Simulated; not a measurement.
**Σ3 (112) boundary in fcc Cu: structure and resistance**

How much does the Σ3 (112) boundary in fcc Cu reflect electrons?

Main program and level: unnamed code; plane-wave DFT, r2SCAN, PAW files; relaxation of a bicrystal slab with its lowest layers held; PAW set soft_1, in the first sound run; inputs show where later runs differ.

## 1. The structure

The cell holds 25 atoms: 25 Cu. Its edges and angles: a = 2.556 Å, b = 6.261 Å, c = 29.448 Å, α = 90.0°, β = 90.0°, γ = 90.0°. It derives from Cu. built on the (1 1 2) plane; 2 overlapping atoms removed and the grains opened by 0 Å. Vacuum lies along c.

## 2. Relaxing the bicrystal

The boundary is built by mirroring the lower grain in the boundary plane and removing any atoms that overlap. A thin bicrystal slab is relaxed first, with the lowest layers held and the upper grain free to shift and open.

The input, input.yaml:

```yaml
crystal:
  lattice:
    - [2.5561627297, 0.0, 0.0]
    - [0.0, 6.2612943873, 0.0]
    - [0.0, 0.0, 29.4475155]
  atoms:
    - { symbol: Cu, position: [0.4999999998, 0.6666666667, 0.1697936113] }
    - { symbol: Cu, position: [0.9999999998, 0.3333333333, 0.1948517735] }
    - { symbol: Cu, position: [0.4999999998, 0.0, 0.2199099357] }
    - { symbol: Cu, position: [0.9999999998, 0.6666666667, 0.2449680979] }
    - { symbol: Cu, position: [0.4999999999, 0.3333333333, 0.2700262601] }
    - { symbol: Cu, position: [0.9999999999, 0.0, 0.2950844223] }
    - { symbol: Cu, position: [0.4999999999, 0.6666666667, 0.3201425845] }
    - { symbol: Cu, position: [0.9999999999, 0.3333333333, 0.3452007467] }
    - { symbol: Cu, position: [0.4999999999, 0.0, 0.3702589089] }
    - { symbol: Cu, position: [1.0, 0.6666666667, 0.3953170711] }
    - { symbol: Cu, position: [0.5, 0.3333333333, 0.4203752334] }
    - { symbol: Cu, position: [0.0, 0.0, 0.4454333956] }
    - { symbol: Cu, position: [1.0, 0.6666666667, 0.49554972] }
    - { symbol: Cu, position: [0.4999999999, 0.0, 0.5206078822] }
    - { symbol: Cu, position: [0.9999999999, 0.3333333333, 0.5456660444] }
    - { symbol: Cu, position: [0.4999999999, 0.6666666667, 0.5707242066] }
    - { symbol: Cu, position: [0.9999999999, 0.0, 0.5957823688] }
    - { symbol: Cu, position: [0.4999999999, 0.3333333333, 0.620840531] }
    - { symbol: Cu, position: [0.9999999998, 0.6666666667, 0.6458986932] }
    - { symbol: Cu, position: [0.4999999998, 0.0, 0.6709568554] }
    - { symbol: Cu, position: [0.9999999998, 0.3333333333, 0.6960150176] }
    - { symbol: Cu, position: [0.4999999998, 0.6666666667, 0.7210731798] }
    - { symbol: Cu, position: [0.9999999998, 0.0, 0.746131342] }
    - { symbol: Cu, position: [0.4999999997, 0.3333333333, 0.7711895043] }
    - { symbol: Cu, position: [0.9999999997, 0.6666666667, 0.7962476665] }
kpoints:
  mp_grid: { grid: [9, 4, 1] }
hamiltonian:
  xc: r2scan
  pseudopotentials: { kind: paw, paw: { folder: soft_1 } }
scf:
  occupations: { method: fermi_dirac, width: 0.1 }
relax:
  f_tol: 0.03
  max_steps: 80
  constraints: [{ sites: [0, 1, 2, 3, 4] }]
```

Run with:

```sh
$ dft run input.yaml --threads 4 --pin off --max-ram 15360MiB --backend cpu --events-out ev --progress --plain --runs-dir out
```

Numbers of over 12 decimals in the logs are rounded to 6 here.

Output:

```text
Engine: dft, aarch64-unknown-linux-gnu
Pseudopotentials: kind: paw
Pseudopotential: Cu, paw, valence charge 19, recommended cutoff 500 eV (meta_gga), soft_1/Cu.paw
Functional definition: r2SCAN
  parameter k0 = 0.174
  parameter k1 = 0.065
  parameter a1 = 4.9479
  exchange = r2scan_x(k0 = k0, k1 = k1, a1 = a1)
  correlation = r2scan_c
Crystal: 25 atoms, lattice volume = 471.304 Å³
Basis set: ecut = 500 eV, 12005 PW (Γ), exchange–correlation on 80×192×864 points (64 copies of the dense FFT grid, shifted against one another)
Bands: 285, of which v1, the nominal top of the filled ones, is band 238 counted from 1 (237 counted from 0)
Symmetry: 2 space group operations
Space group: Pm (ITA 6), of the structure as read, at distance tolerance 7.8e-5 Å
k-points: 15 of 36 (time reversal used)
Non-local potential: Cu, projectors of the file, l = 0: 3, l = 1: 2, l = 2: 3, l = 3: 1
PAW form: soft (Blöchl's): semilocal exchange-correlation on the pseudo side does not see the compensation charge
PAW frozen core: Cu, regenerated for the run's functional (the file was generated under x = pbe(κ = 0.804, μ = 0.219515), c = pbe(β = 0.066725))
PAW one-centre angular grid: Cu, 590 points (default); XC on 160 Gauss nodes
Initial density: superposition of atomic densities (neutral atoms: chi_scale 0, normalization atom)
Initial wavefunctions: pseudopotential atomic-orbital guess
Functional: x = r2scan, c = r2scan; τ floored in thin density (d = 2e-4 eV/Å³)
SCF iter   1: F=—  HF=-165787.005973 eV  |F-HF|=—  |Δ(HF+E_count)|=         —  Δρ=1.51e-1  dr2=6.71e1  dr2_τ=7.79e-2  ethr=3.10e-3  ⟨swp⟩=5.8  Hψ=15367  notcnv=0  defer=188
preconditioner: auto → LDOS  [metal: Δε(μ)=0.027 eV  Ē_g=8.661 eV  σ=0.100 eV  W_gap=0.07  n_scr=154 (ndim 8)  ℏωp=28.4 eV  f_vac=0.330  D(μ)=10.03/eV (n_scr^D=48)  β→1.0]
SCF iter   2: F=—  HF=-165855.016608 eV  |F-HF|=—  |Δ(HF+E_count)|=    6.80e1  Δρ=3.13e-1  dr2=2.50e2  dr2_τ=2.61e0  ethr=3.10e-3  ⟨swp⟩=4.0  Hψ=11235  notcnv=0  defer=453  recentre
SCF iter   3: F=—  HF=-165777.045820 eV  |F-HF|=—  |Δ(HF+E_count)|=    7.80e1  Δρ=4.59e-2  dr2=6.47e0  dr2_τ=5.03e-2  ethr=3.10e-3  ⟨swp⟩=4.0  Hψ=11072  notcnv=0  defer=473
SCF iter   4: F=—  HF=-165776.223279 eV  |F-HF|=—  |Δ(HF+E_count)|=   8.23e-1  Δρ=1.10e-2  dr2=3.18e-1  dr2_τ=4.85e-3  ethr=1.36e-3  ⟨swp⟩=2.1  Hψ=7040  notcnv=0  defer=468
SCF iter   5: F=—  HF=-165776.204672 eV  |F-HF|=—  |Δ(HF+E_count)|=   1.86e-2  Δρ=4.71e-3  dr2=5.34e-2  dr2_τ=1.08e-3  ethr=6.69e-5  ⟨swp⟩=2.0  Hψ=8351  notcnv=0  defer=468
SCF iter   6: F=—  HF=-165776.245447 eV  |F-HF|=—  |Δ(HF+E_count)|=   4.08e-2  Δρ=1.77e-3  dr2=7.55e-3  dr2_τ=2.24e-4  ethr=1.12e-5  ⟨swp⟩=2.1  Hψ=6100  notcnv=0  defer=468
SCF iter   7: F=—  HF=-165776.261679 eV  |F-HF|=—  |Δ(HF+E_count)|=   1.62e-2  Δρ=1.27e-3  dr2=4.51e-3  dr2_τ=4.79e-5  ethr=1.59e-6  ⟨swp⟩=3.3  Hψ=8689  notcnv=0  defer=468
SCF iter   8: F=—  HF=-165776.261942 eV  |F-HF|=—  |Δ(HF+E_count)|=   2.62e-4  Δρ=2.42e-4  dr2=5.28e-4  dr2_τ=4.13e-6  ethr=9.50e-7  ⟨swp⟩=2.0  Hψ=6028  notcnv=0  defer=468
SCF iter   9: F=—  HF=-165776.262023 eV  |F-HF|=—  |Δ(HF+E_count)|=   8.08e-5  Δρ=1.08e-4  dr2=7.53e-5  dr2_τ=5.65e-7  ethr=1.11e-7  ⟨swp⟩=2.0  Hψ=5959  notcnv=0  defer=468
SCF iter  10: F=-165776.262041 eV  HF=-165776.262055 eV  |F-HF|=1.40e-5  |Δ(HF+E_count)|=   3.28e-5  Δρ=8.64e-5  dr2=1.99e-5  dr2_τ=2.66e-7  ethr=4.74e-9  ⟨swp⟩=4.1  Hψ=13598  notcnv=0
SCF 1 converged in 10 iterations: F = -165776.262041 eV  dr2 = 1.99e-5
  greatest PAW one-centre occupation: 1.002 electrons in one spin orbital (limit 2), on the Cu atom at site 0 (counted from 0), in its partial waves of l = 0
relax step   1: F+E_penalty+E_count = -165776.26204134 eV  Δ(F+E_penalty+E_count) = +0.000e0 eV  max|allowed force component| = 7.024e-1 eV/Å  Δτ_max = 0.0000 Å  (10 SCF iters, dr2 threshold 2.25e-5 eV, accepted)
Initial density: handed on by an earlier stage of this run
Initial wavefunctions: those handed on with the density
iter 1 solved again at ethr=5.96e-4 eV; its pass at ethr=3.10e-3 eV (dr2=2.83e0 eV) is discarded
SCF iter   1: F=—  HF=-165770.411403 eV  |F-HF|=—  |Δ(HF+E_count)|=         —  Δρ=1.58e-2  dr2=2.81e0  dr2_τ=9.81e0  ethr=5.96e-4  ⟨swp⟩=1.3  Hψ=17975  notcnv=0  defer=318
preconditioner: auto → LDOS  [metal: Δε(μ)=0.018 eV  Ē_g=9.317 eV  σ=0.100 eV  W_gap=0.05  n_scr=154 (ndim 8)  ℏωp=28.4 eV  f_vac=0.331  D(μ)=7.79/eV (n_scr^D=42)  β→1.0]
SCF iter   2: F=—  HF=-165776.563217 eV  |F-HF|=—  |Δ(HF+E_count)|=    6.15e0  Δρ=1.20e-2  dr2=8.08e-1  dr2_τ=3.59e-3  ethr=5.92e-4  ⟨swp⟩=2.9  Hψ=7637  notcnv=0  defer=318
SCF iter   3: F=—  HF=-165776.556807 eV  |F-HF|=—  |Δ(HF+E_count)|=   6.41e-3  Δρ=1.16e-2  dr2=3.52e-1  dr2_τ=3.95e-3  ethr=1.70e-4  ⟨swp⟩=2.1  Hψ=8103  notcnv=0  defer=442
SCF iter   4: F=—  HF=-165776.476235 eV  |F-HF|=—  |Δ(HF+E_count)|=   8.06e-2  Δρ=2.13e-3  dr2=3.33e-2  dr2_τ=2.38e-4  ethr=7.40e-5  ⟨swp⟩=2.1  Hψ=7576  notcnv=0  defer=476
SCF iter   5: F=—  HF=-165776.478475 eV  |F-HF|=—  |Δ(HF+E_count)|=   2.24e-3  Δρ=1.18e-3  dr2=7.95e-3  dr2_τ=7.19e-5  ethr=7.01e-6  ⟨swp⟩=2.5  Hψ=6049  notcnv=0  defer=476
SCF iter   6: F=—  HF=-165776.478577 eV  |F-HF|=—  |Δ(HF+E_count)|=   1.02e-4  Δρ=7.06e-4  dr2=2.07e-3  dr2_τ=1.97e-5  ethr=1.67e-6  ⟨swp⟩=2.0  Hψ=7224  notcnv=0  defer=476
SCF iter   7: F=—  HF=-165776.478401 eV  |F-HF|=—  |Δ(HF+E_count)|=   1.76e-4  Δρ=1.38e-4  dr2=2.42e-4  dr2_τ=1.50e-6  ethr=4.36e-7  ⟨swp⟩=2.0  Hψ=6075  notcnv=0  defer=476
SCF iter   8: F=—  HF=-165776.478438 eV  |F-HF|=—  |Δ(HF+E_count)|=   3.67e-5  Δρ=1.30e-4  dr2=9.24e-5  dr2_τ=5.80e-7  ethr=5.10e-8  ⟨swp⟩=2.1  Hψ=5841  notcnv=0  defer=476
SCF iter   9: F=-165776.478424 eV  HF=-165776.478434 eV  |F-HF|=9.68e-6  |Δ(HF+E_count)|=   4.06e-6  Δρ=2.94e-5  dr2=1.19e-5  dr2_τ=4.45e-8  ethr=6.49e-9  ⟨swp⟩=3.0  Hψ=16197  notcnv=0
SCF 2 converged in 9 iterations: F = -165776.478424 eV  dr2 = 1.19e-5
relax step   2: F+E_penalty+E_count = -165776.47842394 eV  Δ(F+E_penalty+E_count) = -2.164e-1 eV  max|allowed force component| = 4.639e-1 eV/Å  Δτ_max = 0.1902 Å  (9 SCF iters, dr2 threshold 3.08e-5 eV, accepted)
iter 1 solved again at ethr=3.84e-4 eV; its pass at ethr=3.10e-3 eV (dr2=1.83e0 eV) is discarded
SCF iter   1: F=—  HF=-165770.947220 eV  |F-HF|=—  |Δ(HF+E_count)|=         —  Δρ=1.51e-2  dr2=1.83e0  dr2_τ=9.33e0  ethr=3.84e-4  ⟨swp⟩=1.3  Hψ=17637  notcnv=0  defer=402
preconditioner: auto → LDOS  [metal: Δε(μ)=0.012 eV  Ē_g=9.342 eV  σ=0.100 eV  W_gap=0.03  n_scr=154 (ndim 8)  ℏωp=28.4 eV  f_vac=0.336  D(μ)=7.85/eV (n_scr^D=42)  β→1.0]
[...]
relax step  15: F+E_penalty+E_count = -165777.40839720 eV  Δ(F+E_penalty+E_count) = -4.606e-2 eV  max|allowed force component| = 1.144e-1 eV/Å  Δτ_max = 0.1946 Å  (9 SCF iters, dr2 threshold 1.10e-5 eV, accepted)
relax step  16: F+E_penalty+E_count = -165777.42079621 eV  Δ(F+E_penalty+E_count) = -1.240e-2 eV  max|allowed force component| = 2.114e-2 eV/Å  Δτ_max = 0.1241 Å  (10 SCF iters, dr2 threshold 1.31e-5 eV, accepted)
relax step  17: F+E_penalty+E_count = -165777.42079674 eV  Δ(F+E_penalty+E_count) = -5.333e-7 eV  max|allowed force component| = 2.110e-2 eV/Å  Δτ_max = 0.0000 Å  (3 SCF iters, accepted)
relax step  18: F+E_penalty+E_count = -165777.42676586 eV  Δ(F+E_penalty+E_count) = -5.969e-3 eV  max|allowed force component| = 5.667e-2 eV/Å  Δτ_max = 0.1581 Å  (12 SCF iters, accepted)
relax step  19: F+E_penalty+E_count = -165777.42755674 eV  Δ(F+E_penalty+E_count) = -7.909e-4 eV  max|allowed force component| = 7.972e-2 eV/Å  Δτ_max = 0.1398 Å  (9 SCF iters, dr2 threshold 3.20e-6 eV, accepted)
relax step  20: F+E_penalty+E_count = -165777.42973035 eV  Δ(F+E_penalty+E_count) = -2.174e-3 eV  max|allowed force component| = 6.640e-2 eV/Å  Δτ_max = 0.0489 Å  (9 SCF iters, dr2 threshold 6.35e-6 eV, accepted)
relax step  21: F+E_penalty+E_count = -165777.43093954 eV  Δ(F+E_penalty+E_count) = -1.209e-3 eV  max|allowed force component| = 1.403e-2 eV/Å  Δτ_max = 0.0327 Å  (9 SCF iters, dr2 threshold 3.06e-6 eV, accepted)
iter 1 solved again at ethr=3.22e-10 eV; its pass at ethr=3.10e-3 eV (dr2=1.53e-6 eV) is discarded
SCF iter   1: F=—  HF=-165777.430941 eV  |F-HF|=—  |Δ(HF+E_count)|=         —  Δρ=1.74e-5  dr2=1.53e-6  dr2_τ=1.41e-8  ethr=3.22e-10  ⟨swp⟩=1.0  Hψ=10024  notcnv=0  defer=473
preconditioner: auto → LDOS  [metal: Δε(μ)=0.045 eV  Ē_g=9.595 eV  σ=0.100 eV  W_gap=0.11  n_scr=154 (ndim 8)  ℏωp=28.4 eV  f_vac=0.364  D(μ)=7.63/eV (n_scr^D=42)  β→1.0]
SCF iter   2: F=—  HF=-165777.430941 eV  |F-HF|=—  |Δ(HF+E_count)|=   6.70e-7  Δρ=3.49e-5  dr2=3.46e-6  dr2_τ=2.85e-8  ethr=3.22e-10  ⟨swp⟩=2.0  Hψ=7343  notcnv=0  defer=473  recentre
SCF iter   3: F=—  HF=-165777.430941 eV  |F-HF|=—  |Δ(HF+E_count)|=   5.29e-7  Δρ=1.40e-5  dr2=5.54e-7  dr2_τ=5.47e-9  ethr=3.22e-10  ⟨swp⟩=2.0  Hψ=7357  notcnv=0  defer=473
SCF iter   4: F=-165777.430941 eV  HF=-165777.430941 eV  |F-HF|=1.16e-8  |Δ(HF+E_count)|=   7.78e-8  Δρ=2.40e-6  dr2=1.70e-8  dr2_τ=2.42e-10  ethr=2.11e-11  ⟨swp⟩=3.0  Hψ=17874  notcnv=0
SCF 22 converged in 4 iterations: F = -165777.430941 eV  dr2 = 1.70e-8
relax step  22: F+E_penalty+E_count = -165777.43094062 eV  Δ(F+E_penalty+E_count) = -1.087e-6 eV  max|allowed force component| = 1.406e-2 eV/Å  Δτ_max = 0.0000 Å  (4 SCF iters, accepted)
iter 1 solved again at ethr=3.56e-12 eV; its pass at ethr=3.10e-3 eV (dr2=1.69e-8 eV) is discarded
SCF iter   1: F=—  HF=-165777.430941 eV  |F-HF|=—  |Δ(HF+E_count)|=         —  Δρ=2.40e-6  dr2=1.70e-8  dr2_τ=2.41e-10  ethr=3.56e-12  ⟨swp⟩=1.9  Hψ=16340  notcnv=0  defer=438
preconditioner: auto → LDOS  [metal: Δε(μ)=0.045 eV  Ē_g=9.592 eV  σ=0.100 eV  W_gap=0.11  n_scr=154 (ndim 8)  ℏωp=28.4 eV  f_vac=0.364  D(μ)=7.63/eV (n_scr^D=42)  β→1.0]
SCF iter   2: F=—  HF=-165777.430941 eV  |F-HF|=—  |Δ(HF+E_count)|=   3.25e-8  Δρ=6.98e-6  dr2=1.33e-7  dr2_τ=1.02e-9  ethr=3.56e-12  ⟨swp⟩=4.0  Hψ=13525  notcnv=0  recentre
SCF iter   3: F=-165777.430941 eV  HF=-165777.430941 eV  |F-HF|=3.11e-9  |Δ(HF+E_count)|=   2.86e-8  Δρ=4.39e-7  dr2=1.02e-9  dr2_τ=1.33e-11  ethr=3.56e-12  ⟨swp⟩=2.1  Hψ=13595  notcnv=0
SCF 23 converged in 3 iterations: F = -165777.430941 eV  dr2 = 1.02e-9
SCF converged after 3 iterations
Free energy (F): -165777.430941 eV
Harris-Foulkes:  -165777.430941 eV  (|F-HF|=3.11e-9)
Internal energy: -165777.184430 eV  (E = F + TS)
E sigma→0 (E₀):  -165777.307685 eV
Entropy (-TS):   -0.246511 eV (-9.860 meV/atom)
Fermi energy:    8.450913 eV
--- Per-component energies (eV) ---
  E_band       = -13497.724397
  E_kinetic    = 6516.639103
  E_local      = -1044024.356360  (includes V_loc(G=0)·N_el)
  E_nonlocal   = 22480.521672
  E_hartree    = 511686.383437
  E_xc         = -1556.928362
  E_vxc        = -2270.908092  (∫ρ·V_xc dr)
  E_paw        = -45826.689268  (= ΣΔE_a)
  E_vpaw       = -19718.763108  (= ΣTr[D̂ρ^β])
  E_aug_tail   = 0.010297  (compensation charges beyond the density's cutoff)
  E_vtau       = 146.362416  (kinetic-family band-sum trace: ∫τ·v_τ [+ j·A + Jᵃ·Aᵃ] dr)
  E_ewald      = 384954.762719
  E_core_change = -7.527669  (= ΣΔE_core)
  E_smearing   = -0.246511  (= −TS)
  E_closure    = -0.000000  (closes the sum)
  Σ components = -165777.430941   (vs F -165777.430941, Δ=0.00e0)
--- Forces (eV/Å), atoms counted from 1 ---
  atom   1  Cu     0.00000000    -0.19552216     0.69177297
  atom   2  Cu     0.00000000     0.14271833     0.16421540
  atom   3  Cu     0.00000000     0.04653462    -0.24961219
  atom   4  Cu     0.00000000     0.07336599    -0.52926110
  atom   5  Cu     0.00000000    -0.06394658    -0.07158526
  atom   6  Cu     0.00000000     0.00232501     0.00005417
  atom   7  Cu     0.00000000    -0.00192256    -0.00303278
  atom   8  Cu     0.00000000    -0.00217705    -0.00039136
  atom   9  Cu     0.00000000     0.00415666    -0.00796444
  atom  10  Cu     0.00000000     0.00102618    -0.00016089
  atom  11  Cu     0.00000000    -0.00332515     0.00142537
  atom  12  Cu     0.00000000     0.00725930     0.00752027
  atom  13  Cu     0.00000000    -0.00031547     0.00258052
  atom  14  Cu     0.00000000     0.00874540    -0.00079005
  atom  15  Cu     0.00000000    -0.01272341     0.00681975
  atom  16  Cu     0.00000000    -0.00281428    -0.00178542
  atom  17  Cu     0.00000000     0.00784007    -0.01405642
  atom  18  Cu     0.00000000    -0.00703238    -0.00675838
  atom  19  Cu     0.00000000     0.00679283    -0.00140298
  atom  20  Cu     0.00000000    -0.00192099    -0.00383170
  atom  21  Cu     0.00000000    -0.00840555    -0.00005339
  atom  22  Cu     0.00000000     0.00341335     0.00889438
  atom  23  Cu     0.00000000    -0.00280418     0.00258033
  atom  24  Cu     0.00000000    -0.00190495     0.00875295
  atom  25  Cu     0.00000000     0.00063300    -0.00393300
  max |Σ_I F_I| component: 3.95e-6 eV/Å
--- Relaxed structure (22 steps of the walk, 22 accepted, 0 SCFs on fresh bases) ---
  F+E_penalty+E_count = -165777.43094062 eV   max|allowed force component| = 1.406e-2 eV/Å
  atoms:
    - { symbol: Cu, position: [0.500000, 0.666667, 0.169794] }
    - { symbol: Cu, position: [1.000000, 0.3333333333, 0.1948517735] }
    - { symbol: Cu, position: [0.500000, 0.0, 0.2199099357] }
    - { symbol: Cu, position: [1.000000, 0.666667, 0.244968] }
    - { symbol: Cu, position: [0.500000, 0.3333333333, 0.2700262601] }
    - { symbol: Cu, position: [1.000000, 0.00269881, 0.293681] }
    - { symbol: Cu, position: [0.500000, 0.668994, 0.317332] }
    - { symbol: Cu, position: [1.000000, 0.338630, 0.345272] }
    - { symbol: Cu, position: [0.500000, 0.00949315, 0.366598] }
    - { symbol: Cu, position: [1.000000, 0.676177, 0.389613] }
    - { symbol: Cu, position: [0.500000, 0.351874, 0.422406] }
    - { symbol: Cu, position: [-2.2204460487333252e-17, 0.00418159, 0.438555] }
    - { symbol: Cu, position: [1.000000, 0.634386, 0.470563] }
    - { symbol: Cu, position: [0.500000, -0.072844, 0.510242] }
    - { symbol: Cu, position: [1.000000, 0.271728, 0.499779] }
    - { symbol: Cu, position: [0.500000, 0.558580, 0.542671] }
    - { symbol: Cu, position: [1.000000, -0.150084, 0.582820] }
    - { symbol: Cu, position: [0.500000, 0.193208, 0.573918] }
    - { symbol: Cu, position: [1.000000, 0.482660, 0.615059] }
    - { symbol: Cu, position: [0.500000, -0.224742, 0.655244] }
    - { symbol: Cu, position: [1.000000, 0.116715, 0.646957] }
    - { symbol: Cu, position: [0.500000, 0.407503, 0.687242] }
    - { symbol: Cu, position: [1.000000, -0.302451, 0.727213] }
    - { symbol: Cu, position: [0.500000, 0.035423, 0.720728] }
    - { symbol: Cu, position: [1.000000, 0.329123, 0.755995] }
```

The job ended after 57 min (4 threads of Arm Neoverse V1, shared host; peak memory 4.7 GiB).

Step by step:

| step | energy less that of the first step (eV) | largest force component (eV/Å) |
| --- | --- | --- |
| 1 | 0.0000 | 0.7024 |
| 2 | -0.2164 | 0.4639 |
| 3 | -0.4296 | 0.2171 |
| 4 | -0.6130 | 0.1353 |
| 5 | -0.7220 | 0.1096 |
| 6 | -0.7989 | 0.0971 |
| 7 | -0.8505 | 0.1486 |
| 8 | -0.8848 | 0.0786 |
| 9 | -0.9023 | 0.0761 |
| 10 | -0.9210 | 0.0712 |
| 11 | -0.9482 | 0.0868 |
| 12 | -0.9869 | 0.0759 |
| 13 | -1.0385 | 0.1018 |
| 14 | -1.1003 | 0.1051 |
| 15 | -1.1464 | 0.1144 |
| 16 | -1.1588 | 0.0211 |
| 17 | -1.1588 | 0.0211 |
| 18 | -1.1647 | 0.0567 |
| 19 | -1.1655 | 0.0797 |
| 20 | -1.1677 | 0.0664 |
| 21 | -1.1689 | 0.0140 |
| 22 | -1.1689 | 0.0141 |

Forces are held to the 2 operations that the run works with; a distortion that breaks them can't arise in this run.

The atoms that moved most (Å):

| atom | dx | dy | dz | length |
| --- | --- | --- | --- | --- |
| Cu25 | 0.000 | -2.113 | -1.185 | 2.423 |
| Cu24 | 0.000 | -1.865 | -1.486 | 2.385 |
| Cu21 | 0.000 | -1.356 | -1.445 | 1.982 |
| Cu23 | 0.000 | -1.894 | -0.557 | 1.974 |
| Cu22 | 0.000 | -1.623 | -0.996 | 1.904 |
| Cu18 | 0.000 | -0.877 | -1.382 | 1.637 |
| Cu20 | 0.000 | -1.407 | -0.463 | 1.481 |
| Cu19 | 0.000 | -1.152 | -0.908 | 1.467 |

Final coordinates:

```cif
data_structure
_symmetry_space_group_name_H-M 'P 1'
_symmetry_Int_Tables_number 1
_cell_length_a 2.5562
_cell_length_b 6.2613
_cell_length_c 29.4475
_cell_angle_alpha 90.000
_cell_angle_beta 90.000
_cell_angle_gamma 90.000
_cell_volume 471.30
loop_
_atom_site_label
_atom_site_type_symbol
_atom_site_fract_x
_atom_site_fract_y
_atom_site_fract_z
_atom_site_occupancy
Cu1 Cu 0.50000 0.66667 0.16979 1
Cu2 Cu 0.00000 0.33333 0.19485 1
Cu3 Cu 0.50000 0.00000 0.21991 1
Cu4 Cu 0.00000 0.66667 0.24497 1
Cu5 Cu 0.50000 0.33333 0.27003 1
Cu6 Cu 0.00000 0.00270 0.29368 1
Cu7 Cu 0.50000 0.66899 0.31733 1
Cu8 Cu 0.00000 0.33863 0.34527 1
Cu9 Cu 0.50000 0.00949 0.36660 1
Cu10 Cu 0.00000 0.67618 0.38961 1
Cu11 Cu 0.50000 0.35187 0.42241 1
Cu12 Cu 0.00000 0.00418 0.43855 1
Cu13 Cu 0.00000 0.63439 0.47056 1
Cu14 Cu 0.50000 0.92716 0.51024 1
Cu15 Cu 0.00000 0.27173 0.49978 1
Cu16 Cu 0.50000 0.55858 0.54267 1
Cu17 Cu 0.00000 0.84992 0.58282 1
Cu18 Cu 0.50000 0.19321 0.57392 1
Cu19 Cu 0.00000 0.48266 0.61506 1
Cu20 Cu 0.50000 0.77526 0.65524 1
Cu21 Cu 0.00000 0.11671 0.64696 1
Cu22 Cu 0.50000 0.40750 0.68724 1
Cu23 Cu 0.00000 0.69755 0.72721 1
Cu24 Cu 0.50000 0.03542 0.72073 1
Cu25 Cu 0.00000 0.32912 0.75600 1
```

This step gave:

- free energy: -165777.4309 eV
- energy at zero smearing: -165777.3077 eV
- Fermi energy: 8.451 eV

The largest force component on a free atom ends at 0.014 eV/Å, under the tolerance of 0.03, after 22 steps.

(Continued in part 2 of 3.)

[Logs are printed without paths, hosts, clocks, repeated set-up lines and the standing remarks that a program may print on its own settings, such as how far it seeks lower states.]

[Hosts, paths, dates, database ids (printed as entryN), source tags and the programs' standing remarks are cut or masked in the printed files.]
